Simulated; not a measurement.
**Quasiparticle gap of Ga2Se3 (alpha (ferroelectric) quintuple layer)**

Aim: the quasiparticle gap of Ga2Se3 (alpha (ferroelectric) quintuple layer), starting from PBE.

Program: an electronic-structure code. Level of theory: PBE, then G0W0 on it, plane waves, PAW. Results are calculated unless marked as measured.

### Step 1. Set-up

The cell holds 5 atoms: 3 Se and 2 Ga. Cell: a = 3.842 Å, b = 3.842 Å, c = 35.900 Å, α = 90.0°, β = 90.0°, γ = 120.0°. Vacuum lies along c.

The structure was relaxed with PBE. The runs that relaxed it are not among those shown. The Coulomb interaction is cut off across the vacuum.

### Step 2. The PBE band structure

Levels along a band path and on the mesh show where this functional puts the band edges.

This step: DFT, PBE, plane waves, PAW; PAW set soft_1.

File input.yaml:

```yaml
crystal:
  lattice:
    - [3.8423570834, 0.0, 0.0]
    - [-1.9211785417, 3.3275788446, 0.0]
    - [0.0, 0.0, 35.9]
  atoms:
    - { symbol: Se, position: [0.0, 0.0, 0.5884270315] }
    - { symbol: Ga, position: [0.3333333333, 0.6666666667, 0.556571838] }
    - { symbol: Se, position: [0.3333333333, 0.6666666667, 0.4908311595] }
    - { symbol: Ga, position: [0.6666666667, 0.3333333333, 0.4462090722] }
    - { symbol: Se, position: [0.0, 0.0, 0.4115729685] }
  periodic: [true, true, false]
kpoints:
  mp_grid: { grid: [6, 6, 1] }
  band_path:
    path:
      - [0, 0, 0]
      - [0.5, 0, 0]
      - [0.3333333333333, 0.3333333333333, 0]
      - [0, 0, 0]
    npoints: 10
hamiltonian:
  xc: pbe
  pseudopotentials: { kind: paw, paw: { folder: soft_1 } }
scf:
  occupations: { method: fermi_dirac, width: 0.02 }
  n_extra_bands: 5
output:
  eigenvalues: true
  write_density: true
  write_potential: true
  elf: true
  volumetric_format: npy
```

The run is started by

```console
$ dft run input.yaml --threads 4 --pin off --max-ram 17510MiB --backend cpu --events-out ev --progress --plain --runs-dir out
```

Numbers of over 12 decimals in the logs are rounded to 6 here.

Output:

```text
scf.n_extra_bands = 5 over 37 filled bands (N_el = 74.0): the run solves 42 bands
Engine: dft, aarch64-unknown-linux-gnu
Pseudopotentials: kind: paw
Pseudopotential: Se, paw, valence charge 16, recommended cutoff 420 eV (normal), soft_1/Se.paw
Pseudopotential: Ga, paw, valence charge 13, recommended cutoff 420 eV (normal), soft_1/Ga.paw
Functional definition: PBE
  parameter kappa = 0.804
  parameter beta = 0.066725
  exchange = pbe_x(kappa = kappa, mu = beta*pi^2/3)
  correlation = pbe_c(beta = beta)
Crystal: 5 atoms, lattice volume = 459.008 Å³
Basis set: ecut = 420 eV, 8927 PW (Γ)
Bands: 42, of which v1, the nominal top of the filled ones, is band 37 counted from 1 (36 counted from 0)
Symmetry: 6 space group operations
Space group: P3m1 (ITA 156), of the structure as read, at distance tolerance 7.7e-5 Å
k-points: 7 of 36 (time reversal used)
Non-local potential: Se, projectors of the file, l = 0: 2, l = 1: 2, l = 2: 3, l = 3: 1
Non-local potential: Ga, projectors of the file, l = 0: 2, l = 1: 2, l = 2: 3, l = 3: 1
PAW form: soft (Blöchl's): semilocal exchange-correlation on the pseudo side does not see the compensation charge
PAW one-centre angular grid: Se, 590 points (default); XC on 64 Gauss nodes
PAW one-centre angular grid: Ga, 590 points (default); XC on 64 Gauss nodes
Initial density: superposition of atomic densities (neutral atoms: chi_scale 0, normalization atom)
Initial wavefunctions: pseudopotential atomic-orbital guess
Functional: x = pbe(κ = 0.804, μ = 0.219515), c = pbe(β = 0.066725)
SCF iter   1: F=—  HF=-23976.320373 eV  |F-HF|=—  |Δ(HF+E_count)|=         —  Δρ=1.92e-2  dr2=2.29e0  ethr=3.10e-3  ⟨swp⟩=11.7  Hψ=1463  notcnv=0
preconditioner: auto → Resta (q_TF=auto, 2.013 Å⁻¹)  ε∞=1.8  [insulator: Δε(μ)=1.601 eV  Ē_g=12.864 eV  σ=0.020 eV  W_gap=1.00  n_scr=64 (ndim 8)  ℏωp=11.5 eV  f_vac=0.722  D(μ)=0.00/eV (n_scr^D=0)  ε∞_Penn≈1.8  vacuum switching on, ρ_ref=1.2e-2 e/Å³]
SCF iter   2: F=—  HF=-23976.127644 eV  |F-HF|=—  |Δ(HF+E_count)|=   1.93e-1  Δρ=1.08e-2  dr2=4.88e0  ethr=3.10e-3  ⟨swp⟩=5.0  Hψ=608  notcnv=0  defer=7
preconditioner: auto → LDOS  [insulator: Δε(μ)=0.368 eV  Ē_g=12.993 eV  σ=0.020 eV  W_gap=0.73  n_scr=64 (ndim 8)  ℏωp=11.5 eV  f_vac=0.724  D(μ)=2.29/eV (n_scr^D=10)  ε∞_Penn≈1.8  β→1.0]
SCF iter   3: F=—  HF=-23975.900933 eV  |F-HF|=—  |Δ(HF+E_count)|=   2.27e-1  Δρ=5.30e-3  dr2=4.29e-1  ethr=3.10e-3  ⟨swp⟩=3.4  Hψ=419  notcnv=0  defer=5
SCF iter   4: F=—  HF=-23976.106222 eV  |F-HF|=—  |Δ(HF+E_count)|=   2.05e-1  Δρ=6.21e-3  dr2=1.56e0  ethr=5.80e-4  ⟨swp⟩=5.1  Hψ=648  notcnv=0  defer=7  recentre
SCF iter   5: F=—  HF=-23975.843895 eV  |F-HF|=—  |Δ(HF+E_count)|=   2.62e-1  Δρ=1.37e-3  dr2=8.52e-3  ethr=5.80e-4  ⟨swp⟩=4.7  Hψ=522  notcnv=0  defer=6
SCF iter   6: F=—  HF=-23975.845674 eV  |F-HF|=—  |Δ(HF+E_count)|=   1.78e-3  Δρ=3.99e-4  dr2=8.94e-4  ethr=1.15e-5  ⟨swp⟩=3.4  Hψ=726  notcnv=0  defer=6
SCF iter   7: F=—  HF=-23975.845714 eV  |F-HF|=—  |Δ(HF+E_count)|=   3.92e-5  Δρ=1.65e-4  dr2=2.34e-4  ethr=1.21e-6  ⟨swp⟩=2.9  Hψ=532  notcnv=0  defer=6
SCF iter   8: F=—  HF=-23975.845718 eV  |F-HF|=—  |Δ(HF+E_count)|=   3.98e-6  Δρ=7.20e-5  dr2=2.11e-5  ethr=3.16e-7  ⟨swp⟩=2.9  Hψ=425  notcnv=0  defer=6
SCF iter   9: F=—  HF=-23975.845759 eV  |F-HF|=—  |Δ(HF+E_count)|=   4.19e-5  Δρ=2.25e-5  dr2=7.55e-6  ethr=2.85e-8  ⟨swp⟩=2.9  Hψ=525  notcnv=0  defer=6
SCF iter  10: F=—  HF=-23975.845761 eV  |F-HF|=—  |Δ(HF+E_count)|=   1.57e-6  Δρ=6.09e-6  dr2=1.36e-7  ethr=1.02e-8  ⟨swp⟩=2.1  Hψ=360  notcnv=0  defer=6
SCF iter  11: F=-23975.845761 eV  HF=-23975.845761 eV  |F-HF|=5.39e-9  |Δ(HF+E_count)|=   2.37e-7  Δρ=2.15e-6  dr2=3.34e-8  ethr=1.35e-10  ⟨swp⟩=13.9  Hψ=1124  notcnv=0
SCF 1 converged in 11 iterations: F = -23975.845761 eV  dr2 = 3.34e-8
  greatest PAW one-centre occupation: 1.000 electrons in one spin orbital (limit 2), on the Se atom at site 4 (counted from 0), in its partial waves of l = 2
NSCF: frozen V_eff on 31 k-points
WARN: The output density's exchange-correlation potential varies sharply where the density is thin. Do not read a vacuum level from v_tot or v_xc, or from such a field of the output density. On a cell that repeats whose density bears no net charge and no dipole along the vacuum's axis use v_es (v_loc + v_h of the components); under efield.dipole_correction with no amplitude use v_es + v_field, which holds any externa [...]
SCF converged after 11 iterations
Free energy (F): -23975.845761 eV
Harris-Foulkes:  -23975.845761 eV  (|F-HF|=5.39e-9)
Internal energy: -23975.845761 eV  (E = F + TS)
E sigma→0 (E₀):  -23975.845761 eV
Fermi energy:    -5.012591 eV
--- Per-component energies (eV) ---
  E_band       = -2242.839964
  E_kinetic    = 553.197894
  E_local      = -250097.386482  (includes V_loc(G=0)·N_el)
  E_nonlocal   = -1247.139377
  E_hartree    = 125156.664076
  E_xc         = -379.957443
  E_vxc        = -380.487300  (∫ρ·V_xc dr)
  E_paw        = -10376.601334  (= ΣΔE_a)
  E_vpaw       = -1384.346124  (= ΣTr[D̂ρ^β])
  E_aug_tail   = -0.001574  (compensation charges beyond the density's cutoff)
  E_ewald      = 112415.378479
  E_smearing   = -0.000000  (= −TS)
  E_closure    = -0.000000  (closes the sum)
  Σ components = -23975.845761   (vs F -23975.845761, Δ=0.00e0)
--- Band table (eV; the first three rows and the last of 7) ---
  k-point 0: bands = [... 33 lower, -5.8686, -5.8686, -5.6900, -5.6900, -4.5662, -3.6263, -1.8247, -1.0554, ... 1 higher]
  k-point 1: bands = [... 33 lower, -6.7563, -6.5628, -6.3238, -5.4948, -3.6055, -2.8914, -1.7572 (-1.7572°), -0.9953, ... 1 higher]
  k-point 2: bands = [... 33 lower, -7.3995, -7.2830, -6.5114, -5.6491, -4.0238, -3.4620, -2.2191, -0.7684, ... 1 higher]
  k-point 6: bands = [... 33 lower, -8.1704, -7.8362, -7.4480, -5.9522, -3.4822, -2.9813, -1.3246, -0.4394, ... 1 higher]
  ° read free of the cell's end (the report's vacuum.weakly_bound_levels)
```

Wall time 11 s (4 threads of Arm Neoverse V1, shared host); peak memory 0.92 GiB.

In the SCF lines HF is the Harris–Foulkes energy and dr2 the Hartree energy of the density residual, in eV; the loop may stop once dr2 is under the threshold and the program's other checks hold. Hψ counts applications of the Hamiltonian.

Numbers from this step:

- filled bands: 37
- gap: 0.9283 eV
- valence top at: k = (0.150, 0.000, 0.000)
- conduction bottom at: Γ
- least direct gap: 1.124 eV
- cell height: 35.90 Å
- thickness between outer atoms: 6.349 Å
- ionisation potential (top face): 4.951 eV
- electron affinity (top face): 4.023 eV

Over mesh and path the gap is 0.928 eV, from k = (0.150, 0.000, 0.000) to k = Γ. The least direct gap found is 1.124 eV, at k = Γ. The program's warnings for this run: xc potential rough in thin density.

Electronic bands along the path, in eV, zero at the top of the highest nominally filled band:

```csv
point,band 34,band 35,band 36,band 37,band 38,band 39,band 40,band 41
Γ,-0.37,-0.37,-0.20,-0.20,0.93,1.87,3.67,4.44
halfway,-1.64,-1.47,-0.97,-0.06,1.80,2.41,3.54,4.72
M,-2.20,-2.06,-0.98,-0.27,1.19,1.55,2.91,4.54
halfway,-2.46,-2.28,-1.40,-0.50,1.86,2.26,3.68,4.69
K,-2.68,-2.34,-1.95,-0.46,2.01,2.51,4.17,5.06
halfway,-2.41,-1.20,-0.92,-0.59,2.20,2.87,3.93,4.27
Γ,-0.37,-0.37,-0.20,-0.20,0.93,1.87,3.67,4.44
```

Valence density in the ca plane at fractional y = 0.667, with atoms of Ga and Se within 0.2 Å of it. It is the smooth field of the valence electrons, not physical close to the nuclei.

Ten steps, logarithmic in the rise over the least value, from '0' (0 e/Å³) to '9' (46 e/Å³), each cell a mean:
```
00000000000000000000111100000000000001100000
00000000000000000001111100000000000001100000
00000000000000000000111100000000000001100000
00000000000000000000000000011100000010000000
00000000000000000000000000122211012210000000
00000000000000000000000001257521136631000000
00000000000000000000000001279731148851000000
00000000000000000000000001246521136631000000
00000000000000000000000000122210011110000000
00000000000000000000000000011000000010000000
```
Columns run along c (16.0 Å, from fractional 0.21 to 0.65 of the cell), rows up along a (3.8 Å). Atoms in or near the plane, at fractional coordinates: Ga at (0.56, 0.33), Se at (0.49, 0.33).

ELF in the ca plane at fractional y = 0.667, with atoms of Ga and Se within 0.2 Å of it. It is the smooth field of the valence electrons, not physical close to the nuclei.

Ten even steps from '0' (0.00) to '9' (0.81), each cell a mean:
```
00000000000000024678887532233321013578887642
00000000000000125789997532111000013578888742
00000000000000024678887432344421113578887531
00000000000000001345665323699874323356654310
00000000000000000012221125999987432233321000
00000000000000000000000026864688420012210000
00000000000000000000000026841388410012210000
00000000000000000000000026975688420022210000
00000000000000000122322125899987432234432100
00000000000000012456665323689864223467665320
```
Columns run along c (16.0 Å, from fractional 0.21 to 0.65 of the cell), rows up along a (3.8 Å). Atoms in or near the plane, at fractional coordinates: Ga at (0.56, 0.33), Se at (0.49, 0.33).

### Step 3. The quasiparticle correction

G0W0 replaces the xc potential by a self-energy built once from the orbitals of the start. Levels are corrected in the window of bands that the input names, at points of the mesh.

This step: G0W0 on PBE, plane waves, PAW; PAW set soft_1.

input.yaml, the sections that differ from step 2:

```yaml
kpoints:
  mp_grid: { grid: [6, 6, 1] }
scf:
  occupations: { method: fixed }
  convergence: { dr2_threshold: 1.0e-10 }
gw:
  n_empty_bands: 546
  ecut_chi: 65.0
  qp_bands: [v2, c2]
  qp_kpoints: band_edges
  screening: { model: contour_deformation }
# crystal, hamiltonian: as in step 2
# output: removed
```

Output:

```text
[...]
Crystal: 5 atoms, lattice volume = 459.008 Å³
Basis set: ecut = 420 eV, 8927 PW (Γ)
Bands: 45, of which v1, the nominal top of the filled ones, is band 37 counted from 1 (36 counted from 0)
Symmetry: 6 space group operations
[...]
k-points: 7 of 36 (time reversal used)
[...]
iter 1 solved again at ethr=3.08e-3 eV; its pass at ethr=3.10e-3 eV (dr2=2.28e0 eV) is discarded
[...]
SCF iter  15: F=-23975.845761 eV  HF=-23975.845761 eV  |F-HF|=1.96e-10  |Δ(HF+E_count)|=  1.89e-10  Δρ=9.21e-8  dr2=2.86e-11  ethr=1.00e-12  ⟨swp⟩=19.0  Hψ=1930  notcnv=0
SCF 1 converged in 15 iterations: F = -23975.845761 eV  dr2 = 2.86e-11
[...]
NSCF: frozen V_eff on 7 k-points
G₀W₀ screening: q 1/7
[... further progress lines ...]
SCF converged after 15 iterations
Free energy (F): -23975.845761 eV
[...]
Internal energy: -23975.845761 eV  (E = F + TS)
E sigma→0 (E₀):  -23975.845761 eV
Fermi energy:    -5.494695 eV
[...]
--- Band table (eV; the first three rows and the last of 7) ---
  k-point 0: bands = [... 33 lower, -5.8684, -5.8684, -5.6899, -5.6899, -4.5662, -3.6262, -1.8246 (-1.8246°), -1.0554 (-1.0554°), ... 4 higher]
  k-point 1: bands = [... 33 lower, -6.7563, -6.5627, -6.3237, -5.4947, -3.6054, -2.8913, -1.7572 (-1.7572°), -0.9952 (-0.9952°), ... 4 higher]
  k-point 2: bands = [... 33 lower, -7.3995, -7.2829, -6.5112, -5.6490, -4.0237, -3.4619, -2.2190, -0.7683 (-0.7683°), ... 4 higher]
  k-point 6: bands = [... 33 lower, -8.1703, -7.8361, -7.4479, -5.9521, -3.4821, -2.9813, -1.3245, -0.4394, ... 4 higher]
  ° read free of the cell's end (the report's vacuum.weakly_bound_levels)
--- G₀W₀: contour deformation, 7 samples at zero and on the imaginary axis and 2 off it, 36 q-points, 546 empty bands' worth ---
  eigenvalues of the whole cell's RPA ε∞ on this k-mesh (on a slab, of 1 + 4πα/V) = 1.2222, 3.4083, 3.4083; static W/v taken at q = 0 is 0.475110
  gw.qp_kpoints: band_edges: 5 of 7 stored k-points solved, in 1 pass; an edge of the gap read off the rows below is read off those points alone
    valence top: of the k-points left out ik 5 came nearest to being solved in a further pass, in band 37 (counted from 1, as in the quasiparticle table): it holds the edge there only if its correction is more favourable than any solved in that band by at least 0.544 eV; those differ by 0.058 eV
    conduction bottom: of the k-points left out ik 5 came nearest to being solved in a further pass, in band 38 (counted from 1, as in the quasiparticle table): it holds the edge there only if its correction is more favourable than any solved in that band by at least 0.873 eV; those differ by 0.190 eV
    ik  band        ε_KS         Σx   Σc(E_QP)       V_xc       Z   E_QP_lin       E_QP  E_QP is
     0    36     -5.6899   -17.8087     1.8735   -15.4600  0.7269    -6.1740    -6.1650  root
     0    37     -5.6899   -17.8087     1.8735   -15.4600  0.7269    -6.1740    -6.1650  root
     0    38     -4.5662   -10.4814    -2.8812   -13.9638  0.7603    -3.9535    -3.9649  root
     0    39     -3.6262   -10.4880    -3.2362   -14.3744  0.7581    -2.9602    -2.9761  root
     1    36     -6.3237   -16.7551     2.0433   -14.1980  0.7107    -6.8518    -6.8375  root
     1    37     -5.4947   -17.8357     1.7838   -15.5985  0.7287    -5.9555    -5.9479  root
     1    38     -3.6054   -11.0181    -3.1487   -14.8383  0.7467    -2.9168    -2.9340  root
     1    39     -2.8913   -10.3166    -3.4802   -14.4338  0.7413    -2.2349    -2.2543  root
     2    36     -6.5112   -16.7328     2.0894   -14.1430  0.7015    -7.0256    -7.0117  root
     2    37     -5.6490   -17.7557     1.8541   -15.4244  0.7259    -6.1350    -6.1261  root
     2    38     -4.0237    -9.7947    -3.0624   -13.3921  0.7528    -3.4795    -3.4887  root
     2    39     -3.4619    -9.7037    -3.4099   -13.7119  0.7506    -2.8500    -2.8636  root
     3    36     -6.4764   -16.7204     2.1089   -14.1138  0.6987    -6.9876    -6.9741  root
     3    37     -5.7595   -17.7236     1.9002   -15.3334  0.7239    -6.2592    -6.2494  root
     3    38     -4.3054    -9.8597    -2.9367   -13.2930  0.7537    -3.8015    -3.8088  root
     3    39     -3.9405    -9.7262    -3.2445   -13.5515  0.7565    -3.3480    -3.3597  root
     6    36     -7.4479   -17.0858     2.1122   -14.4827  0.6952    -7.9480    -7.9388  root
     6    37     -5.9521   -17.0388     2.0437   -14.4837  0.7122    -6.4755    -6.4635  root
     6    38     -3.4821    -9.1746    -3.2595   -12.9154  0.7484    -2.9924    -3.0009  root
     6    39     -2.9813   -10.4114    -3.5045   -14.6069  0.7403    -2.2692    -2.2904  root
```

Run time: 11 min. Hardware: 4 threads; peak memory 6.9 GiB.

Numbers from this step:

```yaml
bands_summed: 583
plane_waves_in_the_screening_matrix: 581
q_points_in_the_mesh: 36
g0w0_gap_over_the_corrected_points: 1.983 eV
k_of_the_valence_top: 0, 0.1667, 0
k_of_the_conduction_bottom: 0, 0, 0
starting_gap_on_the_mesh: 0.9285 eV
z_at_the_valence_top: 0.7287
z_at_the_conduction_bottom: 0.7603
least_direct_g0w0_gap_over_the_corrected_points: 2.200 eV
```

Over 5 of 7 irreducible mesh points the G0W0 gap is 1.983 eV, from k = (0.000, 0.167, 0.000) to k = Γ. The PBE gap of this run on the mesh is 0.929 eV. The two states that bound the G0W0 gap lie that far apart at the start, so the correction of the gap is 1.983 − 0.929 = +1.054 eV.

Labels follow the order of the start: v1 is the top filled band, c1 the lowest empty one; levels that stay degenerate share a row, the window can cut a multiplet, doubted levels are not marked in this list, bands outside the window were not corrected, and the list may be a part of the corrected levels. Levels before and after the correction, in eV, zero at the valence-band top of each column:

|  | conduction bottom | valence top |
| --- | --- | --- |
| Kohn-Sham | 0.93 | 0.00 |
| G0W0 | 1.98 | 0.00 |

```
                    level  occupation  energy (eV)
Kohn-Sham         Γ v2-v1           2       -0.195
Kohn-Sham            Γ c1           0        0.929
Kohn-Sham            Γ c2           0        1.868
Kohn-Sham  (0 0.167 0) v2           2       -0.829
Kohn-Sham  (0 0.167 0) v1           2        0.000
Kohn-Sham  (0 0.167 0) c1           0        1.889
Kohn-Sham  (0 0.167 0) c2           0        2.603
     G0W0         Γ v2-v1           2       -0.217
     G0W0            Γ c1           0        1.983
     G0W0            Γ c2           0        2.972
     G0W0  (0 0.167 0) v2           2       -0.890
     G0W0  (0 0.167 0) v1           2        0.000
     G0W0  (0 0.167 0) c1           0        3.014
     G0W0  (0 0.167 0) c2           0        3.694
```

The parts of the quasiparticle energy for the two states that bound the G0W0 gap, in eV on the run's own scale (QP = start + Σx + Σc − Vxc, with Σc at the quasiparticle energy):

| edge | k | band | start | Σx | Σc | Vxc | Z | QP |
| --- | --- | --- | --- | --- | --- | --- | --- | --- |
| valence top | (0.000, 0.167, 0.000) | 37 | −5.495 | −17.836 | 1.784 | −15.598 | 0.729 | −5.948 |
| conduction bottom | Γ | 38 | −4.566 | −10.481 | −2.881 | −13.964 | 0.760 | −3.965 |

(Part 1 of 2 ends here.)

[Paths, hosts, dates, memory and timing lines, banners, echoed tables and standing remarks are left out of the program output.]

[Logs are printed without paths, hosts, clocks, repeated set-up lines and the standing remarks that a program may print on its own settings, such as how far it seeks lower states.]

[Runs of the session that timed out or met a known fault of the program may be left out.]

[Cells called generated may have been cut or substituted from an entry of the Crystallography Open Database or the Materials Project.]

[Hosts, paths, dates, database ids (printed as entryN), source tags and the programs' standing remarks are cut or masked in the printed files.]
